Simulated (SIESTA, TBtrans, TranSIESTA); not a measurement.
# 1,9-nonanedithiolate between two C chains: electron transport

Which level of theory is enough for the transmission of 1,9-nonanedithiolate between two C chains? The current runs along the third cell vector; the first and last atoms are layers of the leads.

Calculated with SIESTA 5.4.2, TranSIESTA 5.4.2 and TBtrans 5.4.2; PBE, numerical atomic orbitals (DZP), PseudoDojo norm-conserving files converted to PSML; other levels are named step by step, in the first sound run; inputs show where later runs differ.

### 1. Set-up

The cell holds 45 atoms: 25 C, 2 S and 18 H. Cell: a = 15.457 Å, b = 10.201 Å, c = 31.573 Å, α = 90.0°, β = 90.0°, γ = 90.0°. Regions: left electrode layer, 6 atoms (6 C); scattering region, 33 atoms (13 C, 2 S and 18 H); right electrode layer, 6 atoms (6 C). Vacuum lies along a and b. The structure's axis is c.

Coordinates:

```cif
data_structure
_symmetry_space_group_name_H-M 'P 1'
_symmetry_Int_Tables_number 1
_cell_length_a 15.4567
_cell_length_b 10.2012
_cell_length_c 31.5726
_cell_angle_alpha 90.000
_cell_angle_beta 90.000
_cell_angle_gamma 90.000
_cell_volume 4978.27
loop_
_atom_site_label
_atom_site_type_symbol
_atom_site_fract_x
_atom_site_fract_y
_atom_site_fract_z
_atom_site_occupancy
C1 C 0.50000 0.50000 0.02027 1
C2 C 0.50000 0.50000 0.06081 1
C3 C 0.50000 0.50000 0.10135 1
C4 C 0.50000 0.50000 0.14190 1
C5 C 0.50000 0.50000 0.18244 1
C6 C 0.50000 0.50000 0.22298 1
C7 C 0.50000 0.50000 0.26352 1
C8 C 0.50000 0.50000 0.30406 1
S9 S 0.59417 0.59077 0.29476 1
H10 H 0.73913 0.56873 0.32072 1
H11 H 0.67830 0.42367 0.32885 1
C12 C 0.67632 0.53073 0.33101 1
C13 C 0.65666 0.57406 0.37630 1
H14 H 0.65411 0.68141 0.37802 1
H15 H 0.59309 0.53669 0.38581 1
H16 H 0.78973 0.55513 0.39563 1
H17 H 0.72628 0.41613 0.40689 1
C18 C 0.72591 0.52365 0.40695 1
H19 H 0.71318 0.68125 0.45235 1
C20 C 0.71465 0.57377 0.45238 1
H21 H 0.57611 0.55015 0.45633 1
H22 H 0.77221 0.54458 0.47029 1
H23 H 0.63479 0.41296 0.47418 1
C24 C 0.63356 0.52044 0.47426 1
C25 C 0.62230 0.57038 0.51973 1
H26 H 0.62415 0.67784 0.51999 1
H27 H 0.55751 0.54161 0.53032 1
H28 H 0.75471 0.54437 0.54005 1
H29 H 0.68775 0.40852 0.55036 1
C30 C 0.68982 0.51597 0.55056 1
H31 H 0.67958 0.67362 0.59595 1
C32 C 0.67845 0.56606 0.59603 1
H33 H 0.53825 0.55453 0.60119 1
H34 H 0.73483 0.53347 0.61438 1
H35 H 0.59304 0.40916 0.61619 1
C36 C 0.59582 0.51634 0.61708 1
S37 S 0.59164 0.56848 0.67207 1
C38 C 0.50000 0.50000 0.69594 1
C39 C 0.50000 0.50000 0.73648 1
C40 C 0.50000 0.50000 0.77702 1
C41 C 0.50000 0.50000 0.81756 1
C42 C 0.50000 0.50000 0.85810 1
C43 C 0.50000 0.50000 0.89865 1
C44 C 0.50000 0.50000 0.93919 1
C45 C 0.50000 0.50000 0.97973 1
```

### 2. Bulk run of the lead

First the electrode alone: a periodic run of one principal layer, saved for the self-energies. Its Fermi level is the reference for all that follows.

The input, ELEC.fdf:

```
SystemLabel ELEC
NumberOfAtoms 6
NumberOfSpecies 3
%block ChemicalSpeciesLabel
  1 6 C
  2 16 S
  3 1 H
%endblock ChemicalSpeciesLabel
LatticeConstant 1.0 Ang
%block LatticeVectors
  15.456661 0.000000 0.000000
  0.000000 10.201234 0.000000
  0.000000 0.000000 7.680000
%endblock LatticeVectors
AtomicCoordinatesFormat Ang
%block AtomicCoordinatesAndAtomicSpecies
  7.728331 5.100617 0.640000 1
  7.728331 5.100617 1.920000 1
  7.728331 5.100617 3.200000 1
  7.728331 5.100617 4.480000 1
  7.728331 5.100617 5.760000 1
  7.728331 5.100617 7.040000 1
%endblock AtomicCoordinatesAndAtomicSpecies
XC.Functional GGA
XC.Authors PBE
PAO.BasisSize DZP
PAO.EnergyShift 0.01 Ry
PAO.SplitNorm 0.15
Mesh.Cutoff 250 Ry
ElectronicTemperature 300 K
Spin non-polarized
MaxSCFIterations 200
SCF.MustConverge true
SCF.DM.Tolerance 0.0001
SCF.H.Tolerance 0.001 eV
SCF.Mixer.Method Pulay
SCF.Mixer.Weight 0.1
SCF.Mixer.History 10
WriteMullikenPop 1
%block kgrid.MonkhorstPack
  1 0 0 0.0
  0 1 0 0.0
  0 0 40 0.0
%endblock kgrid.MonkhorstPack
Diag.ParallelOverK true
TS.HS.Save true
TS.DE.Save true
```

The run is started by

```
$ OMP_NUM_THREADS=1 mpirun -n 4 siesta ELEC.fdf > dzp.lead.out
```

Output:

```text
[set-up: chosen lines alone; mixer, timer, moment and ruler lines and repeats of a warning are left out throughout]
                           *  WELCOME TO SIESTA  *
reinit: Reading from file ELEC.fdf
reinit: System Label: ELEC
%block PAO.Basis                 # Define Basis set
# WARNING: This information might be incomplete!
C                     2                    # Species label, number of l-shells
 n=2   0   2                         # n, l, Nzeta
   4.484      3.048
   1.000      1.000
 n=2   1   2 P   1                   # n, l, Nzeta, Polarization, NzetaPol
   5.436      3.692
   1.000      1.000
S                     2                    # Species label, number of l-shells
 n=3   0   2                         # n, l, Nzeta
   4.449      3.085
   1.000      1.000
 n=3   1   2 P   1                   # n, l, Nzeta, Polarization, NzetaPol
   5.501      3.851
   1.000      1.000
H                     1                    # Species label, number of l-shells
 n=1   0   2 P   1                   # n, l, Nzeta, Polarization, NzetaPol
   5.233      3.529
   1.000      1.000
%endblock PAO.Basis
siesta: System type = chain
initatomlists: Number of atoms, orbitals, and projectors:      6    78    48
redata: Spin configuration                          = none
redata: Mesh Cutoff                                 =   250.0000 Ry
redata: Max. number of SCF Iter                     =      200
Total number of electrons:    24.000000
siesta: k-grid: Number of k-points = 21
Attempting to read DM from file... Failed...
InitMesh: MESH = 150 x 100 x 80 = 1200000
InitMesh: Mesh cutoff (required, used) =   250.000   260.287 Ry
[...]
iscf     Eharris(eV)        E_KS(eV)     FreeEng(eV)     dDmax    Ef(eV) dHmax(eV)
   scf:    1     -981.217917     -973.692788     -973.696473  1.930719 -6.344975  3.861280
   scf:    2     -973.997914     -973.847407     -973.851092  0.010754 -6.098627  3.281591
   scf:    3     -974.535012     -974.262714     -974.266394  0.067534 -4.740920  0.083011
   scf:    4     -974.117079     -974.200922     -974.204605  0.031192 -5.403613  1.295553
   scf:    5     -974.304237     -974.263140     -974.266821  0.028269 -4.818450  0.020347
mix: Pulay -- inversion failed, > SVD [rank/size] 2 / 4
   scf:    6     -974.263161     -974.263153     -974.266834  0.000470 -4.808740  0.000460
   scf:    7     -974.263153     -974.263153     -974.266834  0.000014 -4.808783  0.000470
SCF Convergence by DM+H criterion
max |DM_out - DM_in|         :     0.0000139383
max |H_out - H_in|      (eV) :     0.0004703614
SCF cycle converged after 7 iterations
[...]
siesta: E_KS(eV) =             -974.2632
[...]
Max    0.004704    constrained
[...]
siesta: Final energy (eV):
siesta:  Band Struct. =    -313.971537
siesta:       Kinetic =     656.701346
siesta:       Hartree =    1691.509467
siesta:         Edftu =       0.000000
siesta:       Eso     =       0.000000
siesta:    Ext. field =       0.000000
siesta:         Exch. =    -314.769978
siesta:         Corr. =     -28.551875
siesta:     Bulk bias =       0.000000
siesta:   Exch.-corr. =    -343.321853
siesta:  Ion-electron =   -3980.134256
siesta:       Ion-ion =    1000.982143
siesta:       Ekinion =       0.000000
siesta: D3 dispersion =       0.000000
siesta:         Total =    -974.263153
siesta:         Fermi =      -4.808783
[...]
WARNING: BASIS_ENTHALPY and BASIS_HARRIS_ENTHALPY files are deprecated. They will be removed in future releases.
[...]
Mulliken Atomic Populations:
Atom #   charge [q] valence [e]  Species
     1     0.000021    3.999979  C
     2    -0.000042    4.000042  C
     3     0.000021    3.999979  C
     4     0.000021    3.999979  C
     5    -0.000042    4.000042  C
     6     0.000021    3.999979  C
--------------------
 Total    -0.000000
[...]
Job completed
Job completed
```

It took 2.5 s on 4 MPI ranks of Arm Neoverse V2, shared host; peak memory 0.77 GiB.

This step gave:

```
free energy                                    : -974.2668 eV
Fermi energy                                   : -4.809 eV
orbitals                                       : 78
largest coupling past the next principal layer : 0 eV
```

SIESTA lists orbital radii in bohr. The longest on the lead's atoms, 5.44 bohr, is 2.88 Å, so two such orbitals overlap up to 5.75 Å; the nearest atoms of layers two apart are 8.96 Å apart. The projectors of the pseudopotentials let the Hamiltonian reach a little farther than the overlap.

The open system couples each principal layer to its neighbours alone. The stored Hamiltonian has no element past the next layer.

### 3. Self-consistent junction, 0 V, case PBE, DZP

This step: PBE, numerical atomic orbitals (DZP), PseudoDojo norm-conserving files converted to PSML; open system by non-equilibrium Green functions (TranSIESTA 5.4.2).

The scattering region is made self-consistent with the leads attached; the density comes from a contour in the complex plane, and the charge is free to flow in or out.

The input, DEV.fdf:

```
SystemLabel DEV
NumberOfAtoms 45
NumberOfSpecies 3
%block ChemicalSpeciesLabel
  1 6 C
  2 16 S
  3 1 H
%endblock ChemicalSpeciesLabel
LatticeConstant 1.0 Ang
%block LatticeVectors
  15.456661 0.000000 0.000000
  0.000000 10.201234 0.000000
  0.000000 0.000000 31.572557
%endblock LatticeVectors
AtomicCoordinatesFormat Ang
%block AtomicCoordinatesAndAtomicSpecies
  7.728331 5.100617 0.640000 1
  7.728331 5.100617 1.920000 1
  7.728331 5.100617 3.200000 1
  7.728331 5.100617 4.480000 1
  7.728331 5.100617 5.760000 1
  7.728331 5.100617 7.040000 1
  7.728331 5.100617 8.320000 1
  7.728331 5.100617 9.600000 1
  9.183951 6.026540 9.306172 2
  11.424494 5.801762 10.126095 3
  10.484208 4.321972 10.382743 3
  10.453653 5.414120 10.450807 1
  10.149777 5.856136 11.880698 1
  10.110343 6.951234 11.935181 3
  9.167155 5.474854 12.181127 3
  12.206661 5.662979 12.490975 3
  11.225807 4.245053 12.846697 3
  11.220133 5.341884 12.848343 1
  11.023334 6.949557 14.281746 3
  11.046147 5.853158 14.282649 1
  8.904704 5.612205 14.407521 3
  11.935857 5.555402 14.848207 3
  9.811750 4.212728 14.971230 3
  9.792690 5.309165 14.973498 1
  9.618677 5.818617 16.409362 1
  9.647221 6.914831 16.417350 3
  8.617191 5.525058 16.743444 3
  11.665291 5.553261 17.050660 3
  10.630320 4.167377 17.376317 3
  10.662301 5.263570 17.382688 1
  10.504056 6.871771 18.815806 3
  10.486517 5.774558 18.818328 1
  8.319520 5.656874 18.981061 3
  11.357944 5.442100 19.397427 3
  9.166470 4.173971 19.454738 3
  9.209394 5.267278 19.482899 1
  9.144774 5.799238 21.218822 2
  7.728331 5.100617 21.972557 1
  7.728331 5.100617 23.252557 1
  7.728331 5.100617 24.532557 1
  7.728331 5.100617 25.812557 1
  7.728331 5.100617 27.092557 1
  7.728331 5.100617 28.372557 1
  7.728331 5.100617 29.652557 1
  7.728331 5.100617 30.932557 1
%endblock AtomicCoordinatesAndAtomicSpecies
XC.Functional GGA
XC.Authors PBE
PAO.BasisSize DZP
PAO.EnergyShift 0.01 Ry
PAO.SplitNorm 0.15
Mesh.Cutoff 250 Ry
ElectronicTemperature 300 K
Spin non-polarized
MaxSCFIterations 200
SCF.MustConverge true
SCF.DM.Tolerance 0.002
SCF.H.Tolerance 0.03 eV
TS.SCF.DM.Tolerance 0.0001
TS.SCF.H.Tolerance 2.205e-04 Ry
SCF.Mixer.Method Pulay
SCF.Mixer.Weight 0.1
SCF.Mixer.History 10
WriteMullikenPop 1
%block kgrid.MonkhorstPack
  1 0 0 0.0
  0 1 0 0.0
  0 0 5 0.0
%endblock kgrid.MonkhorstPack
%block TS.Elecs
  Left
  Right
%endblock TS.Elecs
%block TS.Elec.Left
  HS ELEC.TSHS
  DM-init bulk
  chemical-potential Left
  semi-inf-direction -A3
  electrode-position 1
  bulk true
  Eta 0.0001 eV
  Out-of-core true
  tbt.Out-of-core false
%endblock TS.Elec.Left
%block TS.Elec.Right
  HS ELEC.TSHS
  DM-init bulk
  chemical-potential Right
  semi-inf-direction +A3
  electrode-position end -1
  bulk true
  Eta 0.0001 eV
  Out-of-core true
  tbt.Out-of-core false
%endblock TS.Elec.Right
%block TS.ChemPots
  Left
  Right
%endblock TS.ChemPots
%block TS.ChemPot.Left
  mu V/2
  contour.eq
    begin
      C-Left
      T-Left
    end
%endblock TS.ChemPot.Left
%block TS.Contour.C-Left
  part circle
  from -40.0 eV + V/2 to -10 kT + V/2
  points 25
  method g-legendre
%endblock TS.Contour.C-Left
%block TS.Contour.T-Left
  part tail
  from prev to inf
  points 10
  method g-fermi
%endblock TS.Contour.T-Left
%block TS.ChemPot.Right
  mu -V/2
  contour.eq
    begin
      C-Right
      T-Right
    end
%endblock TS.ChemPot.Right
%block TS.Contour.C-Right
  part circle
  from -40.0 eV - V/2 to -10 kT - V/2
  points 25
  method g-legendre
%endblock TS.Contour.C-Right
%block TS.Contour.T-Right
  part tail
  from prev to inf
  points 10
  method g-fermi
%endblock TS.Contour.T-Right
TS.Elecs.Neglect.Principal true
TS.Contours.Eq.Pole 2.5 eV
%block TS.Contours.nEq
  neq
%endblock TS.Contours.nEq
%block TS.Contour.nEq.neq
  part line
  from -|V|/2 - 5 kT to |V|/2 + 5 kT
  delta 0.02 eV
  method mid-rule
%endblock TS.Contour.nEq.neq
SaveElectrostaticPotential true
DM.UseSaveDM true
SolutionMethod transiesta
TS.Voltage 0 eV
TS.SCF.dQ.Converge false
TS.Contours.nEq.Eta 0.005 eV
```

The run is started by

```
$ OMP_NUM_THREADS=1 mpirun -n 4 siesta DEV.fdf > dzp.scf0.out
```

Output:

```text
[set-up: chosen lines alone; mixer, timer, moment and ruler lines and repeats of a warning are left out throughout]
                           *  WELCOME TO SIESTA  *
reinit: Reading from file DEV.fdf
reinit: System Label: DEV
# WARNING: This information might be incomplete!
siesta: System type = chain
initatomlists: Number of atoms, orbitals, and projectors:     45   441   326
redata: Spin configuration                          = none
redata: Mesh Cutoff                                 =   250.0000 Ry
redata: Max. number of SCF Iter                     =      200
Total number of electrons:   130.000000
siesta: k-grid: Number of k-points = 3
ts: Voltage                                         =    0.0000 Volts
ts: Electronic temperature                          =  300.000000 K
ts: Solution method                                 =    BTD
ts:           >> Electrodes <<
ts: >> Left
ts:   Semi-infinite direction for electrode         = negative wrt. E3
ts:   Chemical shift                                =    0.000000 eV
ts:   Electronic temperature                        =  300.000000 K
ts:   Bulk H, S in electrode region                 =    T
ts: >> Right
ts:   Semi-infinite direction for electrode         = positive wrt. E3
ts:   Chemical shift                                =    0.000000 eV
ts:   Electronic temperature                        =  300.000000 K
ts:   Bulk H, S in electrode region                 =    T
ts:            >> Residual contour <<
ts:    Number of poles                              =   16
ts:          >> Equilibrium contour <<
 Left principal cell is perfect!
 Right principal cell is perfect!
Attempting to read DM, EDM from TSDE file... Failed...
Attempting to read DM from file... Failed...
transiesta: Initialization run using siesta
InitMesh: MESH = 150 x 100 x 320 = 4800000
InitMesh: Mesh cutoff (required, used) =   250.000   260.287 Ry
[...]
iscf     Eharris(eV)        E_KS(eV)     FreeEng(eV)     dDmax    Ef(eV) dHmax(eV)
   scf:    1    -4926.573056    -4932.781846    -4932.781850  1.935366 -5.784300 15.205021
   scf:    2    -4954.679121    -4949.431941    -4949.432203  0.342746 -5.878471  7.476915
   scf:    3    -4952.293198    -4950.926663    -4950.927043  0.023511 -5.752145  5.650860
   scf:    4    -4955.877777    -4954.214402    -4954.216292  0.124690 -5.141088  1.773036
   scf:    5    -4954.727363    -4954.531712    -4954.534883  0.033705 -4.898438  1.134384
   scf:    6    -4954.797989    -4954.686704    -4954.690012  0.020204 -4.759584  0.665062
   scf:    7    -4954.794235    -4954.756294    -4954.759651  0.017401 -4.646889  0.298166
   scf:    8    -4954.777907    -4954.770597    -4954.774095  0.009915 -4.617801  0.169107
   scf:    9    -4954.773436    -4954.772875    -4954.776664  0.002404 -4.606589  0.111679
   scf:   10    -4954.773580    -4954.773563    -4954.777237  0.002008 -4.610580  0.060320
   scf:   11    -4954.774708    -4954.774188    -4954.777895  0.001107 -4.613667  0.026667
SCF Convergence by DM+H criterion
max |DM_out - DM_in|         :     0.0011073031
max |H_out - H_in|      (eV) :     0.0266668011
SCF cycle converged after 11 iterations
[...]
*  WELCOME TO TRANSIESTA  *
[...]
transiesta: Initializing bulk DM in electrodes.
[...]
transiesta: Charge distribution, target =    130.00000
Total charge                  [Q]  :    129.74701
Device                        [D]  :     80.32918
Left                          [E1] :    22.36468
Left                 / device [C1] :     1.48062
Right                         [E2] :    22.36468
Right                / device [C2] :     1.57252
Other                         [O]  :      1.63532
Excess charge                [dQ]  : -2.52988E-01
ts-q:         D        E1        C1        E2        C2         dQ
ts-q:    80.749    22.365     1.416    22.365     1.577  0.107E+00
[...]
iscf     Eharris(eV)        E_KS(eV)     FreeEng(eV)     dDmax    Ef(eV) dHmax(eV)
ts-scf:    1    -6189.605672    -6184.906677    -6184.906677  0.342454 -4.613667  2.156910
ts-q:    80.336    22.365     1.419    22.365     1.551 -0.329E+00
ts-scf:    2    -6173.750521    -6179.585877    -6179.585877  0.213358 -4.613667  1.777367
ts-q:    80.496    22.365     1.485    22.365     1.639 -0.156E-01
ts-scf:    3    -6189.809510    -6184.810972    -6184.810972  0.133511 -4.613667  1.034386
ts-q:    80.424    22.365     1.519    22.365     1.607 -0.861E-01
ts-scf:    4    -6182.446024    -6183.671224    -6183.671224  0.081271 -4.613667  0.539470
ts-q:    80.387    22.365     1.530    22.365     1.617 -0.101E+00
ts-scf:    5    -6183.432475    -6183.561713    -6183.561713  0.055214 -4.613667  0.185513
ts-q:    80.391    22.365     1.543    22.365     1.618 -0.835E-01
ts-scf:    6    -6183.960833    -6183.760808    -6183.760808  0.020233 -4.613667  0.120761
ts-q:    80.391    22.365     1.548    22.365     1.624 -0.725E-01
ts-scf:    7    -6184.137825    -6183.949501    -6183.949501  0.014240 -4.613667  0.082487
ts-q:    80.396    22.365     1.544    22.365     1.618 -0.779E-01
ts-scf:    8    -6183.628500    -6183.789955    -6183.789955  0.009174 -4.613667  0.084538
ts-q:    80.385    22.365     1.546    22.365     1.624 -0.804E-01
ts-scf:    9    -6183.969172    -6183.880660    -6183.880660  0.011700 -4.613667  0.129916
ts-q:    80.394    22.365     1.545    22.365     1.621 -0.748E-01
ts-scf:   10    -6183.961953    -6183.921189    -6183.921189  0.007343 -4.613667  0.032260
ts-q:    80.391    22.365     1.544    22.365     1.620 -0.799E-01
ts-scf:   11    -6183.734574    -6183.828301    -6183.828301  0.002849 -4.613667  0.016865
ts-q:    80.393    22.365     1.544    22.365     1.620 -0.779E-01
ts-scf:   12    -6183.890686    -6183.859352    -6183.859352  0.001169 -4.613667  0.004251
ts-q:    80.393    22.365     1.544    22.365     1.620 -0.776E-01
ts-scf:   13    -6183.868073    -6183.863688    -6183.863688  0.000191 -4.613667  0.003345
ts-q:    80.393    22.365     1.544    22.365     1.620 -0.773E-01
ts-scf:   14    -6183.868449    -6183.866048    -6183.866048  0.000153 -4.613667  0.000719
ts-q:    80.393    22.365     1.544    22.365     1.620 -0.773E-01
ts-scf:   15    -6183.866632    -6183.866338    -6183.866338  0.000031 -4.613667  0.000703
SCF Convergence by DM+H criterion
max |DM_out - DM_in|         :     0.0000313427
max |H_out - H_in|      (eV) :     0.0007030486
     Q(TS) - Q(dev)          :    -0.0772720509
SCF cycle converged after 15 iterations
[...]
siesta: E_KS(eV) =            -4955.5837
[...]
Max    4.818358    constrained
[...]
Max    4.818358    constrained
[...]
transiesta: Charge distribution, target =    130.00000
Total charge                  [Q]  :    129.92273
Device                        [D]  :     80.39328
Left                          [E1] :    22.36468
Left                 / device [C1] :     1.54441
Right                         [E2] :    22.36468
Right                / device [C2] :     1.62035
Other                         [O]  :      1.63532
Excess charge                [dQ]  : -7.72721E-02
[...]
siesta: Final energy (eV):
siesta:  Band Struct. =   -1626.707694
siesta:       Kinetic =    3242.780217
siesta:       Hartree =   10051.969832
siesta:         Edftu =       0.000000
siesta:       Eso     =       0.000000
siesta:    Ext. field =       0.000000
siesta:         Exch. =   -1638.579794
siesta:         Corr. =    -150.311643
siesta:     Bulk bias =       0.000000
siesta:   Exch.-corr. =   -1788.891437
siesta:  Ion-electron =  -23011.097464
siesta:       Ion-ion =    6549.655196
siesta:       Ekinion =       0.000000
siesta: D3 dispersion =       0.000000
siesta:         Total =   -4955.583656
ts:         E-dN  =       0.000000
ts:     Band Stru =   -1032.758728
ts:       Kinetic =    1952.437934
ts:      Ion-elec =  -22949.037862
ts:         Total =   -6183.866338
siesta:         Fermi =      -4.613667
[...]
WARNING: BASIS_ENTHALPY and BASIS_HARRIS_ENTHALPY files are deprecated. They will be removed in future releases.
[...]
dhscf: Vacuum level (max, mean) =    0.244094   -0.197488 eV
[...]
Job completed
Job completed
```

Run time: 28 s. Hardware: 4 MPI ranks; peak memory 1.3 GiB.

Numbers from this step:

```yaml
orbitals: 441
excess_charge_of_the_open_region: -0.0773 e
```

The open region is not held to a fixed charge; it ends 0.077 electron under neutrality, which can shift levels.

[end of part 1 of 3]

[Logs are printed without paths, hosts, clocks, repeated set-up lines and the standing remarks that a program may print on its own settings, such as how far it seeks lower states.]

[Hosts, paths, dates, database ids (printed as entryN), source tags and the programs' standing remarks are cut or masked in the printed files.]

[The hand estimate by Mott's formula is printed only where it lies within 25 % of the full integral.]
